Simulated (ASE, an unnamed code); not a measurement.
## Nb(310) slab (165 atoms): cheaper and dearer calculations compared

Aim: see how far forces and energy of Nb(310) slab (165 atoms) move when the settings change, and what each change costs.

Main program and level: unnamed code; Kohn-Sham DFT, PBE, PAW (set soft_2), plane waves.

## (1) Set-up

The cell holds 165 atoms: 165 Nb. Cell: a = 16.500 Å, b = 16.417 Å, c = 24.436 Å, α = 90.0°, β = 90.0°, γ = 72.5°. It derives from Nb (bcc). Bcc Nb (a = 3.3 Å), (310) slab of 11 repeat layers, 5 x 3 surface cells, 14 Å of vacuum; every coordinate displaced by a Gaussian of 0.07 Å. Vacuum lies along c.

Before any run, some limits are plain. The electron count is odd and the run has no spin polarisation, so levels at the top are partly filled by construction. The Brillouin zone is sampled at Γ only, in a cell whose shortest periodic width is 16 Å.

## (2) Plane-wave single point

This run is the reference for what follows, at a cutoff of 420 eV.

Input file input.yaml:

```yaml
crystal:
  lattice:
    - [16.5, 0.0, 0.0]
    - [4.95, 15.65327, 0.0]
    - [0.0, 0.0, 24.43552]
  atoms:
    - { symbol: Nb, position: [0.99402, 0.66988, 0.28528] }
    - { symbol: Nb, position: [0.1494, 0.86296, 0.32925] }
    - { symbol: Nb, position: [0.08188, 0.72583, 0.36526] }
    - { symbol: Nb, position: [0.2197, 0.92973, 0.41388] }
    - { symbol: Nb, position: [0.1665, 0.80161, 0.46095] }
    - { symbol: Nb, position: [0.29877, 0.99221, 0.50472] }
    - { symbol: Nb, position: [0.24295, 0.87306, 0.54056] }
    - { symbol: Nb, position: [0.17863, 0.73602, 0.58393] }
    - { symbol: Nb, position: [0.32473, 0.92402, 0.62459] }
    - { symbol: Nb, position: [0.25566, 0.80113, 0.67126] }
    - { symbol: Nb, position: [0.19801, 0.99777, 0.71597] }
    - { symbol: Nb, position: [0.999, 0.33833, 0.28075] }
    - { symbol: Nb, position: [0.1406, 0.53851, 0.32715] }
    - { symbol: Nb, position: [0.08012, 0.40023, 0.37443] }
    - { symbol: Nb, position: [0.22729, 0.60477, 0.41572] }
    - { symbol: Nb, position: [0.16043, 0.46709, 0.45439] }
    - { symbol: Nb, position: [0.29048, 0.66861, 0.49959] }
    - { symbol: Nb, position: [0.23445, 0.53028, 0.54125] }
    - { symbol: Nb, position: [0.17975, 0.39894, 0.58285] }
    - { symbol: Nb, position: [0.31463, 0.60222, 0.63145] }
    - { symbol: Nb, position: [0.27228, 0.46399, 0.67868] }
    - { symbol: Nb, position: [0.20483, 0.65783, 0.70817] }
    - { symbol: Nb, position: [0.19584, 0.67228, 0.28113] }
    - { symbol: Nb, position: [0.34317, 0.86531, 0.33022] }
    - { symbol: Nb, position: [0.28445, 0.7423, 0.37628] }
    - { symbol: Nb, position: [0.41546, 0.94079, 0.41712] }
    - { symbol: Nb, position: [0.3657, 0.78899, 0.45841] }
    - { symbol: Nb, position: [0.49792, 0.99777, 0.50015] }
    - { symbol: Nb, position: [0.44463, 0.86671, 0.54087] }
    - { symbol: Nb, position: [0.37574, 0.7329, 0.58609] }
    - { symbol: Nb, position: [0.51863, 0.92752, 0.62699] }
    - { symbol: Nb, position: [0.4654, 0.79385, 0.67382] }
    [... 127 atom lines left out ...]
    - { symbol: Nb, position: [0.10149, 0.32927, 0.50566] }
    - { symbol: Nb, position: [0.0344, 0.20057, 0.54714] }
    - { symbol: Nb, position: [0.97938, 0.06881, 0.57693] }
    - { symbol: Nb, position: [0.11892, 0.26116, 0.63027] }
    - { symbol: Nb, position: [0.0608, 0.12723, 0.6692] }
    - { symbol: Nb, position: [0.00762, 0.33119, 0.70921] }
kpoints:
  mp_grid: { grid: [1, 1, 1] }
hamiltonian:
  xc: pbe
scf:
  occupations: { method: fermi_dirac, width: 0.1 }
output:
  forces: true
  populations: intrinsic
  dos:
    method: { smearing: { sigma: 0.1 } }
    de: 0.1
    projected: { site_lists: { Nb: [Nb] } }
  eigenvalues: true
  write_density: true
  write_potential: true
  volumetric_format: npy
  elf: true
```

Launch:

```bash
> dft run input.yaml --threads 32 --pin off --max-ram 143360MiB --backend cuda --events-out ev --progress --plain --runs-dir out
```

Numbers of over 12 decimals in the logs are rounded to 6 here.

What it wrote:

```text
Engine: dft, aarch64-unknown-linux-gnu
Pseudopotentials: kind: paw
Pseudopotential: Nb, paw, valence charge 13, recommended cutoff 420 eV (normal), Nb.paw
Functional definition: PBE
  parameter kappa = 0.804
  parameter beta = 0.066725
  exchange = pbe_x(kappa = kappa, mu = beta*pi^2/3)
  correlation = pbe_c(beta = beta)
device memory: the entry about to start is reckoned to put 18.7 GiB on a device that reports 182.5 GiB free
GPU FFT provider: cuFFT
GPU libraries: cuBLAS 13.8.1, cuFFT 12.4.0, cuSOLVER 12.3.2
GPU matrix products: emulated (plane waves: as basis.precision tells), large ones in fixed point in workspaces of 1.00 GiB
Crystal: 165 atoms, lattice volume = 6311.181 Å³
Basis set: ecut = 420 eV, 123467 PW (Γ), exchange–correlation on 240×240×360 points (8 copies of the dense FFT grid, shifted against one another)
Bands: 1287, of which v1, the nominal top of the filled ones, is band 1073 counted from 1 (1072 counted from 0)
Symmetry: 1 space group operations
Space group: P1 (ITA 1), of the structure as read, at distance tolerance 1.8e-4 Å
k-points: 1
Non-local potential: Nb, projectors of the file, l = 0: 3, l = 1: 2, l = 2: 2, l = 3: 1
PAW form: soft (Blöchl's): semilocal exchange-correlation on the pseudo side does not see the compensation charge
PAW one-centre angular grid: Nb, 590 points (default); XC on 64 Gauss nodes
Initial density: superposition of atomic densities (neutral atoms: chi_scale 0, normalization atom), corrected by the library's trained network
Initial wavefunctions: pseudopotential atomic-orbital guess
GPU buffer pool allocated for 2592000 grid points (all kernels)
GPU transforms: local potential and band sums: pruned to the plane-wave sphere, on 120×120×162
Functional: x = pbe(κ = 0.804, μ = 0.219515), c = pbe(β = 0.066725)
SCF iter   1: F=—  HF=-751042.286932 eV  |F-HF|=—  |Δ(HF+E_count)|=         —  Δρ=1.11e-2  dr2=1.96e2  ethr=1.77e-3  ⟨swp⟩=9.0  Hψ=6359  notcnv=0
preconditioner: auto → LDOS  [metal: Δε(μ)=0.002 eV  Ē_g=3.052 eV  σ=0.100 eV  W_gap=0.01  n_scr=1234 (ndim 8)  ℏωp=13.4 eV  f_vac=0.444  D(μ)=212.66/eV (n_scr^D=1630)  β→1.0]
SCF iter   2: F=—  HF=-751038.473888 eV  |F-HF|=—  |Δ(HF+E_count)|=    3.81e0  Δρ=3.26e-3  dr2=4.22e0  ethr=1.77e-3  ⟨swp⟩=5.0  Hψ=1662  notcnv=0
SCF iter   3: F=—  HF=-751038.390882 eV  |F-HF|=—  |Δ(HF+E_count)|=   8.30e-2  Δρ=9.80e-4  dr2=4.02e-1  ethr=1.97e-4  ⟨swp⟩=2.0  Hψ=1492  notcnv=0
SCF iter   4: F=—  HF=-751038.380241 eV  |F-HF|=—  |Δ(HF+E_count)|=   1.06e-2  Δρ=1.79e-4  dr2=3.77e-3  ethr=1.87e-5  ⟨swp⟩=2.0  Hψ=1511  notcnv=0
SCF iter   5: F=—  HF=-751038.378844 eV  |F-HF|=—  |Δ(HF+E_count)|=   1.40e-3  Δρ=7.58e-5  dr2=8.98e-4  ethr=1.76e-7  ⟨swp⟩=4.0  Hψ=2689  notcnv=0
SCF iter   6: F=—  HF=-751038.378923 eV  |F-HF|=—  |Δ(HF+E_count)|=   7.88e-5  Δρ=2.58e-5  dr2=1.00e-4  ethr=4.19e-8  ⟨swp⟩=3.0  Hψ=2790  notcnv=0
SCF iter   7: F=—  HF=-751038.383576 eV  |F-HF|=—  |Δ(HF+E_count)|=   4.65e-3  Δρ=7.94e-6  dr2=8.70e-6  ethr=4.67e-9  ⟨swp⟩=2.0  Hψ=1791  notcnv=0
SCF iter   8: F=—  HF=-751038.383584 eV  |F-HF|=—  |Δ(HF+E_count)|=   8.14e-6  Δρ=2.91e-6  dr2=1.22e-6  ethr=4.06e-10  ⟨swp⟩=3.0  Hψ=2985  notcnv=0
SCF iter   9: F=—  HF=-751038.383584 eV  |F-HF|=—  |Δ(HF+E_count)|=   2.13e-7  Δρ=1.07e-6  dr2=1.36e-7  ethr=5.67e-11  ⟨swp⟩=3.0  Hψ=2929  notcnv=0
SCF iter  10: F=-751038.383584 eV  HF=-751038.383584 eV  |F-HF|=2.11e-8  |Δ(HF+E_count)|=   7.57e-9  Δρ=3.38e-7  dr2=1.32e-8  ethr=4.66e-12  ⟨swp⟩=41.0  Hψ=10604  notcnv=0
SCF 1 converged in 10 iterations: F = -751038.383584 eV  dr2 = 1.32e-8
  greatest PAW one-centre occupation: 0.998 electrons in one spin orbital (limit 2), on the Nb atom at site 139 (counted from 0), in its partial waves of l = 0
WARN: The output density's exchange-correlation potential varies sharply where the density is thin. Do not read a vacuum level from v_tot or v_xc, or from such a field of the output density. On a cell that repeats whose density bears no net charge and no dipole along the vacuum's axis use v_es (v_loc + v_h of the components); [...]
SCF converged after 10 iterations
Free energy (F): -751038.383584 eV
Harris-Foulkes:  -751038.383584 eV  (|F-HF|=2.11e-8)
Internal energy: -751031.029087 eV  (E = F + TS)
E sigma→0 (E₀):  -751034.706336 eV
Entropy (-TS):   -7.354497 eV (-44.573 meV/atom)
Fermi energy:    6.649868 eV
--- Per-component energies (eV) ---
  E_band       = -35346.615478
  E_kinetic    = 64960.566898
  E_local      = -1952388.362344  (includes V_loc(G=0)·N_el)
  E_nonlocal   = 19874.531289
  E_hartree    = 942480.770614
  E_xc         = -28841.371471
  E_vxc        = -34970.341371  (∫ρ·V_xc dr)
  E_paw        = -507130.466635  (= ΣΔE_a)
  E_vpaw       = -17784.553513  (= ΣTr[D̂ρ^β])
  E_aug_tail   = 0.001140  (compensation charges beyond the density's cutoff)
  E_ewald      = 710013.301422
  E_smearing   = -7.354497  (= −TS)
  E_closure    = 0.000000  (closes the sum)
  Σ components = -751038.383584   (vs F -751038.383584, Δ=0.00e0)
--- Forces (eV/Å), atoms counted from 1 ---
[... 165 lines of forces left out ...]
  max |Σ_I F_I| component: 1.28e-5 eV/Å
--- Band table (eV) ---
[... left out ...]
--- intrinsic populations: 165 sites ---
  site symbol       q [e]
[... 165 lines, one an atom, left out ...]
  spilling = -0.000000 (of n_electrons = 2145.000000)
```

Run time: 6.7 s. Hardware: 1 × NVIDIA GB200 with 32 threads of Arm Neoverse V2, shared host; peak memory 3.1 GiB; 24 s of CPU time.

In the SCF lines HF is the Harris–Foulkes energy and dr2 the Hartree energy of the density residual, in eV; the loop may stop once dr2 is under the threshold and the program's other checks hold. Hψ counts applications of the Hamiltonian.

That memory is the host's; the program planned up to 18.7 GiB on the GPU. Forces of this run were stored rounded, and per-atom blocks of the log weren't kept.

The program notes that the exchange-correlation potential is rough where the density is thin.

Read from the output:

```
free energy                                   : -751038.3836 eV
free energy per atom                          : -4551.7478 eV/atom
SCF cycles                                    : 10
r.m.s. force component                        : 0.807 eV/Å
longest force                                 : 2.897 eV/Å
Fermi energy                                  : 6.65 eV
levels partly filled by over 2 per cent       : 88
potential in mid-vacuum, over the Fermi level : 3.592 eV
potential 4.5 Å over the upper face           : 3.597 eV
potential 4.5 Å under the lower face          : 3.585 eV
```

Length of the force by element:

```
element  coordination  atoms  mean length of the force (eV/Å)  spread  least  most
     Nb           all    165                             1.28   0.564  0.326  2.90
```

Intrinsic-atomic-orbital charges by element:

```csv
element,coordination,atoms,mean charge (e),spread,least,most
Nb,all,165,0,0.0354,-0.0941,0.0802
```

States in the cell by windows of 0.5 eV, zero at the Fermi level; some projections on atomic orbitals stand beside the total:

```csv
from (eV),to (eV),total,Nb d,Nb s
-10,-6,0.0,0.0,0.0
-6,-5.5,1.9,0.0,1.9
-5.5,-5,0.1,0.0,0.1
-5,-4.5,12.6,0.4,11.8
-4.5,-4,9.3,0.9,8.1
-4,-3.5,24.0,12.5,11.0
-3.5,-3,74.7,50.4,22.8
-3,-2.5,112.6,90.3,20.3
-2.5,-2,92.3,79.4,11.1
-2,-1.5,111.0,103.5,5.5
-1.5,-1,127.1,119.8,4.7
-1,-0.5,123.7,112.1,8.3
-0.5,0,126.2,112.3,9.5
0,0.5,101.4,86.5,9.9
0.5,1,82.9,67.5,9.3
```

The stored curve holds about 815 of the 2145 electrons; the rest, give or take the few that broadening carries across the Fermi level, lie in deeper levels below its range.

Not all projections were asked for or kept, so they needn't add up to the total.

The levels nearest the highest filled one (over half full), pooled over k-points and spins:

```
level less the highest filled one (eV)  occupation
                               -0.0328        1.26
                               -0.0238        1.22
                               -0.0188        1.20
                               -0.0133        1.17
                                -0.008        1.14
                                     0        1.10
                                0.0249       0.979
                                0.0322       0.942
                                0.0415       0.896
                                0.0481       0.864
                                0.0533       0.838
                                0.0668       0.773
```

Planar average of the electrostatic potential energy along the normal, with the Fermi level as zero, after a running mean with a triangular window 4 Å wide at its base:

```csv
height (Å),potential energy (eV)
0.0,3.59
0.7,3.59
1.4,3.59
2.0,3.58
2.7,3.57
3.5,3.52
4.2,3.31
4.9,2.46
5.6,0.33
6.2,-3.01
6.9,-6.64
7.6,-9.23
8.3,-10.55
9.0,-10.94
9.8,-11.02
10.5,-10.95
11.1,-10.92
11.8,-11.00
12.5,-11.17
13.2,-11.25
13.8,-11.17
14.5,-10.95
15.3,-10.81
16.0,-10.69
16.7,-9.80
17.4,-7.44
18.1,-3.75
18.7,-0.12
19.4,2.27
20.1,3.28
20.8,3.53
21.6,3.59
22.3,3.59
22.9,3.60
23.6,3.59
24.3,3.59
```

Intrinsic-atomic-orbital charges run from -0.09 to +0.08 e. Among metals such projection charges depend strongly on the orbitals used and are no measure of ionicity. Within 0.4 eV of the Fermi level the largest share is Nb d (90 % of the projected weight). The potential stands 3.60 eV above the Fermi level over the upper face and 3.59 eV under the lower one, a reading of the work function, with no dipole correction.

## (3) Structure statistics

These statistics describe the geometry on which the runs were made.

Normalised to the volume that the atoms fill. Pair distribution function in bins of 0.2 Å:

```csv
r (Å),total
2.50,0.07
2.70,1.87
2.90,4.23
3.10,1.14
3.30,2.62
3.50,0.63
3.70,0.00
3.90,0.00
4.10,0.00
4.30,0.03
4.50,0.83
4.70,2.25
4.90,0.33
5.10,0.04
5.30,1.20
5.50,3.38
5.70,1.40
5.90,0.32
6.10,0.01
6.30,0.02
6.50,0.40
6.70,0.37
6.90,0.11
7.10,1.35
7.30,2.42
7.50,1.01
7.70,0.04
7.90,0.38
```

The first peak of g(r) lies near 2.87 Å.

Local excerpt of 14 atoms (numbers count through the whole input) about Nb58, which bears the longest force; x, y, z are measured from there.

```csv
atom,x,y,z,distance (Å),intrinsic-atomic-orbital charge (e),Fx,Fy,Fz (eV/Å)
Nb58,0.00,0.00,0.00,0.00,0.00,2.08,-1.16,-1.65
Nb27,-1.44,0.83,1.99,2.59,-0.06,-0.23,2.29,0.44
Nb24,-1.43,2.02,-1.14,2.73,0.03,0.00,0.90,-0.79
Nb48,-1.54,-2.18,0.87,2.81,0.07,0.75,0.57,0.20
Nb81,1.88,-2.05,0.84,2.91,0.07,-1.07,-0.78,0.30
Nb57,1.94,1.94,-1.07,2.95,0.03,-0.91,1.17,-0.71
Nb89,1.84,-0.97,-2.11,2.97,-0.03,-0.35,-0.45,1.04
Nb56,-1.57,-1.22,-2.23,2.99,-0.02,0.12,0.13,1.27
Nb60,1.93,1.00,2.07,3.01,0.03,-0.44,0.53,-0.85
Nb25,-3.01,0.10,-0.02,3.01,-0.01,-1.12,-1.73,-1.67
Nb50,0.18,-0.94,3.01,3.16,-0.03,0.15,-1.77,0.32
Nb91,3.34,-0.06,-0.08,3.34,-0.09,1.68,-0.32,-0.86
Nb26,0.14,3.21,0.98,3.36,0.03,0.30,-1.29,-0.71
Nb79,0.12,-3.21,-1.30,3.46,0.03,0.13,0.66,0.17
```

## (4) Dispersion D4

Semilocal functionals miss long-range dispersion, so a term for it is added. Such a term doesn't depend on the density, so the levels stay.

This step: Kohn-Sham DFT, PBE+D4, PAW (set soft_2), plane waves (unnamed code).

input.yaml, the sections that differ from step 2:

```yaml
hamiltonian:
  xc: pbe
  dispersion: d4
output:
  forces: true
  populations: true
  dos:
    method: { smearing: { sigma: 0.1 } }
    de: 0.1
    projected: { site_lists: { Nb: [Nb] } }
  eigenvalues: true
# crystal, kpoints, scf: as in step 2
```

What it wrote:

```text
[...]
GPU FFT provider: cuFFT
GPU libraries: cuBLAS 13.8.1, cuFFT 12.4.0, cuSOLVER 12.3.2
[...]
Crystal: 165 atoms, lattice volume = 6311.181 Å³
Basis set: ecut = 420 eV, 123467 PW (Γ), exchange–correlation on 240×240×360 points (8 copies of the dense FFT grid, shifted against one another)
Bands: 1287, of which v1, the nominal top of the filled ones, is band 1073 counted from 1 (1072 counted from 0)
Symmetry: 1 space group operations
[...]
k-points: 1
[...]
GPU buffer pool allocated for 2592000 grid points (all kernels)
[...]
SCF iter   1: F=—  HF=-751086.438506 eV  |F-HF|=—  |Δ(HF+E_count)|=         —  Δρ=1.11e-2  dr2=1.96e2  ethr=1.77e-3  ⟨swp⟩=9.0  Hψ=6359  notcnv=0
[...]
SCF iter  10: F=-751082.535157 eV  HF=-751082.535157 eV  |F-HF|=1.64e-8  |Δ(HF+E_count)|=   7.10e-9  Δρ=3.37e-7  dr2=1.32e-8  ethr=4.66e-12  ⟨swp⟩=33.0  Hψ=4777  notcnv=0
SCF 1 converged in 10 iterations: F = -751082.535157 eV  dr2 = 1.32e-8
[...]
SCF converged after 10 iterations
Free energy (F): -751082.535157 eV
[...]
Internal energy: -751075.180660 eV  (E = F + TS)
E sigma→0 (E₀):  -751078.857909 eV
Entropy (-TS):   -7.354497 eV (-44.573 meV/atom)
Fermi energy:    6.649868 eV
[...]
--- Forces (eV/Å), atoms counted from 1 ---
[... 165 lines of forces left out ...]
  max |Σ_I F_I| component: 1.44e-5 eV/Å
--- Band table (eV) ---
[... left out ...]
--- Löwdin populations: 165 sites ---
  site symbol       q [e]
[... 165 lines, one an atom, left out ...]
  spilling = 0.003606 (of n_electrons = 2145.000000)
```

The job ended after 5.8 s (1 × NVIDIA GB200 with 32 threads; peak memory 2.9 GiB).

That memory is the host's; the program planned up to 18.7 GiB on the GPU.

Forces differ from the reference by 35 meV/Å r.m.s., 4.4 % of their size.

## (5) All settings compared

Each row is set against the plane-wave reference (Kohn-Sham DFT, PBE, PAW (set soft_2), plane waves; r.m.s. force component 0.807 eV/Å). Times are for 1 × NVIDIA GB200 with 32 threads of Arm Neoverse V2, shared host. The reference's time includes ELF and grids, which some other runs skip.

| run | Δ force, r.m.s. (meV/Å) | share of r.m.s. force (%) | cycles | time | host memory (GiB) | planned on the GPU (GiB) |
| --- | --- | --- | --- | --- | --- | --- |
| reference | - | - | 10 | 6.7 s | 3.1 | 19 |
| dispersion D4 | 35.5 | 4.40 | 10 | 5.8 s | 2.9 | 19 |

## (6) Summary of results

| Item | Value |
| --- | --- |
| free energy per atom | -4551.7478 eV/atom |
| r.m.s. force component | 0.807 eV/Å |
| potential in mid-vacuum, over the Fermi level | 3.592 eV |
| wall time of the 2 DFT runs | 12 s |

Changes of model move the forces as follows: dispersion D4 (4.4 %). No finished run tests a higher cutoff or a denser k-mesh on its own, so convergence there is open, and in a cell without a clear gap sampling can be the largest error.

88 levels are partly filled, by over 2 % (at Γ alone), as in a metal. The potential stands 3.60 eV above the Fermi level over the upper face and 3.59 eV under the lower one, a reading of the work function, with no dipole correction.

Caveats: The geometry was built by rule, was displaced at random and isn't relaxed at this level: its force components are 0.81 eV/Å r.m.s.

[Logs are printed without paths, hosts, clocks, repeated set-up lines and the standing remarks that a program may print on its own settings, such as how far it seeks lower states.]

[Hosts, paths, dates, database ids (printed as entryN), source tags and the programs' standing remarks are cut or masked in the printed files.]
